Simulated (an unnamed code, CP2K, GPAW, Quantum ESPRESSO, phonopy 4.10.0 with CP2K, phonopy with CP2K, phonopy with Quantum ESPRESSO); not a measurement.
# NaBe3 (Pm-3m): frozen phonons in the unit cell, part 2 of 2

Is this structure of NaBe3 (Pm-3m) stable at the zone centre, and do the programs agree?

Quantum ESPRESSO 7.5; DFT PBEsol, scalar-relativistic, plane waves, PseudoDojo norm-conserving pseudopotentials (first level; the others are named where they enter).

So far. Step 5 (From forces to phonons, Quantum ESPRESSO PBEsol (own …): The lowest optical mode at Γ is imaginary, 124i cm⁻¹. Step 7 (Displaced cells, CP2K GFN1-xTB): The largest force components lie between 0.043 and 0.072 eV/Å.

The structure was built from a prototype and need not be the compound's stable phase.

## 8. Force constants by phonopy, CP2K GFN1-xTB

Level of this step: GFN1-xTB tight binding, periodic (phonopy 4.10.0 with CP2K).

File phonons.py:

```python
import numpy as np
import phonopy

ph = phonopy.load('phonopy_disp.yaml', produce_fc=False, is_nac=False)
f = np.load('forces.npy')
ph.forces = f - f.mean(axis=1, keepdims=True)
ph.produce_force_constants()
ph.symmetrize_force_constants()
ph.run_qpoints([[0, 0, 0]])
print('THz', np.round(ph.qpoints.frequencies[0], 3))
ph.set_irreps([0, 0, 0], degeneracy_tolerance=0.05)
ph.show_irreps()
```

Launch:

```
> python phonons.py
```

The program printed:

```text
THz [-7.533 -7.533 -7.533 -0.    -0.    -0.     8.407  8.407  8.407  8.607
  8.607  8.607]

-------------------------------
  Irreducible representations
-------------------------------
q-point: [0. 0. 0.]
Point group: m-3m
Point group at q-point: m-3m

Original rotation matrices:

     1         2         3         4         5         6
 --------  --------  --------  --------  --------  --------
  1  0  0  -1  0  0   0 -1  0   0  1  0  -1  0  0   1  0  0
  0  1  0   0 -1  0   1  0  0  -1  0  0   0 -1  0   0  1  0
  0  0  1   0  0 -1   0  0  1   0  0 -1   0  0  1   0  0 -1

     7         8         9        10        11        12
 --------  --------  --------  --------  --------  --------
  0  1  0   0 -1  0   1  0  0  -1  0  0   0 -1  0   0  1  0
 -1  0  0   1  0  0   0 -1  0   0  1  0  -1  0  0   1  0  0
  0  0  1   0  0 -1   0  0 -1   0  0  1   0  0 -1   0  0  1

    13        14        15        16        17        18
 --------  --------  --------  --------  --------  --------
 -1  0  0   1  0  0   0  1  0   0 -1  0   0  0  1   0  0 -1
  0  1  0   0 -1  0   1  0  0  -1  0  0   1  0  0  -1  0  0
  0  0 -1   0  0  1   0  0 -1   0  0  1   0  1  0   0 -1  0

    19        20        21        22        23        24
 --------  --------  --------  --------  --------  --------
  0  0  1   0  0 -1   0  0  1   0  0 -1   0  0  1   0  0 -1
  0 -1  0   0  1  0  -1  0  0   1  0  0   0  1  0   0 -1  0
  1  0  0  -1  0  0   0 -1  0   0  1  0  -1  0  0   1  0  0

    25        26        27        28        29        30
 --------  --------  --------  --------  --------  --------
  0  0 -1   0  0  1   0  0 -1   0  0  1   0  0 -1   0  0  1
  1  0  0  -1  0  0   0 -1  0   0  1  0  -1  0  0   1  0  0
  0 -1  0   0  1  0  -1  0  0   1  0  0   0  1  0   0 -1  0

    31        32        33        34        35        36
 --------  --------  --------  --------  --------  --------
  0  0 -1   0  0  1   0  1  0   0 -1  0   1  0  0  -1  0  0
[...]
37        38        39        40        41        42
 --------  --------  --------  --------  --------  --------
[...]
43        44        45        46        47        48
 --------  --------  --------  --------  --------  --------
[...]
Transformation matrix:

 1.000  0.000  0.000
 0.000  1.000  0.000
 0.000  0.000  1.000

Rotation matrices after transformation matrix:

     E         i        C4        S4       C4^2       sgh
 --------  --------  --------  --------  --------  --------
[...]
C4        S4       C4^2       sgh       C2        sgd
 --------  --------  --------  --------  --------  --------
[...]
C4^2       sgh       C2        sgd       C3        S6
 --------  --------  --------  --------  --------  --------
[...]
C2        sgd       C3        S6        C4        S4
 --------  --------  --------  --------  --------  --------
[...]
C3        S6        C2        sgd       C3        S6
 --------  --------  --------  --------  --------  --------
[...]
C4        S4        C3        S6        C4        S4
 --------  --------  --------  --------  --------  --------
[...]
0  1  0   0 -1  0   0  0  1   0  0 -1   0  0  1   0  0 -1
  1  0  0  -1  0  0   1  0  0  -1  0  0   0 -1  0   0  1  0

    C3        S6        C2        sgd       C3        S6
 --------  --------  --------  --------  --------  --------
  0 -1  0   0  1  0  -1  0  0   1  0  0   0 -1  0   0  1  0
  0  0  1   0  0 -1   0  0  1   0  0 -1   0  0 -1   0  0  1
 -1  0  0   1  0  0   0  1  0   0 -1  0   1  0  0  -1  0  0

    C2        sgd       C3        S6        C4        S4
 --------  --------  --------  --------  --------  --------
 -1  0  0   1  0  0   0  1  0   0 -1  0   1  0  0  -1  0  0
  0  0 -1   0  0  1   0  0 -1   0  0  1   0  0 -1   0  0  1
  0 -1  0   0  1  0  -1  0  0   1  0  0   0  1  0   0 -1  0

Character table:

  1 (  -7.533): T1u
    ( 3,   0.0) ( 3, 180.0) ( 1,   0.0) ( 1, 180.0) ( 1, 180.0) ( 1,   0.0)
    ( 1,   0.0) ( 1, 180.0) ( 1, 180.0) ( 1,   0.0) ( 1, 180.0) ( 1,   0.0)
    ( 1, 180.0) ( 1,   0.0) ( 1, 180.0) ( 1,   0.0) ( 0,   0.0) ( 0,   0.0)
    ( 1, 180.0) ( 1,   0.0) ( 0,   0.0) ( 0,   0.0) ( 1,   0.0) ( 1, 180.0)
    ( 0,   0.0) ( 0,   0.0) ( 1, 180.0) ( 1,   0.0) ( 0,   0.0) ( 0,   0.0)
    ( 1,   0.0) ( 1, 180.0) ( 0,   0.0) ( 0,   0.0) ( 1,   0.0) ( 1, 180.0)
    ( 0,   0.0) ( 0,   0.0) ( 1, 180.0) ( 1,   0.0) ( 0,   0.0) ( 0,   0.0)
    ( 1, 180.0) ( 1,   0.0) ( 0,   0.0) ( 0,   0.0) ( 1,   0.0) ( 1, 180.0)

  4 (  -0.000): T1u
    ( 3,   0.0) ( 3, 180.0) ( 1,   0.0) ( 1, 180.0) ( 1, 180.0) ( 1,   0.0)
    ( 1,   0.0) ( 1, 180.0) ( 1, 180.0) ( 1,   0.0) ( 1, 180.0) ( 1,   0.0)
    ( 1, 180.0) ( 1,   0.0) ( 1, 180.0) ( 1,   0.0) ( 0,   0.0) ( 0,   0.0)
    ( 1, 180.0) ( 1,   0.0) ( 0,   0.0) ( 0,   0.0) ( 1,   0.0) ( 1, 180.0)
    ( 0,   0.0) ( 0,   0.0) ( 1, 180.0) ( 1,   0.0) ( 0,   0.0) ( 0,   0.0)
    ( 1,   0.0) ( 1, 180.0) ( 0,   0.0) ( 0,   0.0) ( 1,   0.0) ( 1, 180.0)
    ( 0,   0.0) ( 0,   0.0) ( 1, 180.0) ( 1,   0.0) ( 0,   0.0) ( 0,   0.0)
    ( 1, 180.0) ( 1,   0.0) ( 0,   0.0) ( 0,   0.0) ( 1,   0.0) ( 1, 180.0)

  7 (   8.407): T2u
[...]
10 (   8.607): T1u
    ( 3,   0.0) ( 3, 180.0) ( 1,   0.0) ( 1, 180.0) ( 1, 180.0) ( 1,   0.0)
    ( 1,   0.0) ( 1, 180.0) ( 1, 180.0) ( 1,   0.0) ( 1, 180.0) ( 1,   0.0)
    ( 1, 180.0) ( 1,   0.0) ( 1, 180.0) ( 1,   0.0) ( 0,   0.0) ( 0,   0.0)
    ( 1, 180.0) ( 1,   0.0) ( 0,   0.0) ( 0,   0.0) ( 1,   0.0) ( 1, 180.0)
    ( 0,   0.0) ( 0,   0.0) ( 1, 180.0) ( 1,   0.0) ( 0,   0.0) ( 0,   0.0)
    ( 1,   0.0) ( 1, 180.0) ( 0,   0.0) ( 0,   0.0) ( 1,   0.0) ( 1, 180.0)
    ( 0,   0.0) ( 0,   0.0) ( 1, 180.0) ( 1,   0.0) ( 0,   0.0) ( 0,   0.0)
    ( 1, 180.0) ( 1,   0.0) ( 0,   0.0) ( 0,   0.0) ( 1,   0.0) ( 1, 180.0)
```

Worked out from the results:

| Quantity | Value |
| --- | --- |
| highest optical zone-centre mode (no LO-TO term) | 287.1 cm⁻¹ |
| lowest optical zone-centre mode | -251.3 cm⁻¹ |

No LO-TO term; unit eigenvectors of the mass-weighted matrix. Modes at Γ, with each element's share of the kinetic energy (negative means imaginary):

| mode | frequency (cm⁻¹) | symmetry | Na % | Be % |
| --- | --- | --- | --- | --- |
| 1 | -251.3 | T1u | 11 | 89 |
| 2 | -251.3 | T1u | 11 | 89 |
| 3 | -251.3 | T1u | 11 | 89 |
| 4 | 0.0 | T1u | 46 | 54 |
| 5 | 0.0 | T1u | 46 | 54 |
| 6 | 0.0 | T1u | 46 | 54 |
| 7 | 280.4 | T2u | 0 | 100 |
| 8 | 280.4 | T2u | 0 | 100 |
| 9 | 280.4 | T2u | 0 | 100 |
| 10 | 287.1 | T1u | 43 | 57 |
| 11 | 287.1 | T1u | 43 | 57 |
| 12 | 287.1 | T1u | 43 | 57 |

Displacements in mode 2 (-251.3 cm⁻¹), the largest set to 1:
```
Na1  0.00  0.17 -0.23
Be2  0.00  0.15 -0.21
Be3  0.00 -0.74 -0.21
Be4  0.00  0.15  1.00
```

Displacements in mode 11 (287.1 cm⁻¹), the largest set to 1:
```
Na1  0.00 -0.18  0.77
Be2  0.00  0.23 -1.00
Be3  0.00 -0.01 -1.00
Be4  0.00  0.23  0.04
```

The highest optical mode goes from 435 cm⁻¹ in the first level to 287 cm⁻¹ in the same cell, which was relaxed with PBEsol and not with GFN1-xTB.

## 9. Side by side: Quantum ESPRESSO PBEsol PseudoDojo 76 (own cell) and CP2K GFN1-xTB

Both runs label their modes, so like is set beside like.

Numbers from this step:

- root-mean-square difference: 136.4 cm⁻¹
- largest difference: 147.6 cm⁻¹

Optical modes, paired by symmetry label. Frequencies side by side, by row:

| q (reciprocal lattice) | mode | Quantum ESPRESSO PBEsol PseudoDojo 76 (own cell) (cm⁻¹) | CP2K GFN1-xTB (cm⁻¹) |
| --- | --- | --- | --- |
| 0 0 0 | 1 | -123.9 | -251.3 |
| 0 0 0 | 2 | -123.9 | -251.3 |
| 0 0 0 | 3 | -123.9 | -251.3 |
| 0 0 0 | 7 | 414 | 280.4 |
| 0 0 0 | 8 | 414 | 280.4 |
| 0 0 0 | 9 | 414 | 280.4 |
| 0 0 0 | 10 | 434.7 | 287.1 |
| 0 0 0 | 11 | 434.7 | 287.1 |
| 0 0 0 | 12 | 434.7 | 287.1 |

The largest difference on the solved modes is 147.6 cm⁻¹, 34 % of the first level's highest frequency, on a mode that goes from 435 to 287 cm⁻¹.

## 10. All levels side by side

Results are set side by side.

Optical modes at the zone centre, no LO-TO term. Levels:

| level | volume (Å³/atom) | highest (cm⁻¹) | median (cm⁻¹) | lowest optical (cm⁻¹) | imaginary modes |
| --- | --- | --- | --- | --- | --- |
| Quantum ESPRESSO PBEsol PseudoDojo 76 (own cell) | 12.46 | 434.7 | 414 | -123.9 | 3 |
| CP2K GFN1-xTB | 12.46 | 287.1 | 280.4 | -251.3 | 3 |

The highest mode spans 287.1 to 434.7 cm⁻¹ over the rows.

## 11. What came out

- space group after relaxation: Pm-3m
- highest and lowest optical mode, Quantum ESPRESSO PBEsol PseudoDojo 76 (own cell): 435 and -124 cm⁻¹
- highest and lowest optical mode, CP2K GFN1-xTB: 287 and -251 cm⁻¹
- highest optical zone-centre mode (no LO-TO term) (first level): 434.7 cm⁻¹

What this shows: With Quantum ESPRESSO PBEsol the optical modes of NaBe3 at the zone centre run from 124i to 435 cm⁻¹, so the structure is a saddle point at this level. In the first level's cell, CP2K GFN1-xTB misses Quantum ESPRESSO PBEsol PseudoDojo 76 by 31 % of its highest frequency (root mean square). Imaginary modes count as negative numbers here; near zero a small change of the force constants moves a frequency far, so these shares overstate differences in soft modes and another measure could rank the levels otherwise. No phonons were obtained from GPAW LDA dzp. Every level has imaginary modes at the zone centre, so this structure is a saddle point. Fitted and semiempirical models are trusted only near the systems that they were fitted to. These are harmonic frequencies at zero temperature: anharmonic shifts and linewidths and thermal expansion are left out. In a metal the frequencies hang on the k mesh and the smearing, most of all near Kohn anomalies. The runs are without spin polarisation, although the cell has an odd electron count or an open d or f shell, so a magnetic state was not tested. The unnamed code's run uses PAW files made for PBE under another functional. The structure is a hypothetical one, built on a prototype. The electrons are smeared by 0.0999611 eV in the forces, which acts like an electron temperature; in a metal or semimetal, modes can move by several per cent with it and with the k mesh.

Measured cost (NaBe3, 4 atoms), on 4 threads of Arm Neoverse V1, shared host:

| program | run | level | k-mesh | cutoff | supercell | wall time |
| --- | --- | --- | --- | --- | --- | --- |
| unnamed code | SCF | PBEsol | 6×6×6 | 420 eV | – | 0.46 s |

[Host names and launcher messages were left out of these logs when they were recorded.]

[Logs are printed without paths, hosts, clocks, repeated set-up lines and the standing remarks that a program may print on its own settings, such as how far it seeks lower states.]

[Hosts, paths, dates, database ids (printed as entryN), source tags and the programs' standing remarks are cut or masked in the printed files.]
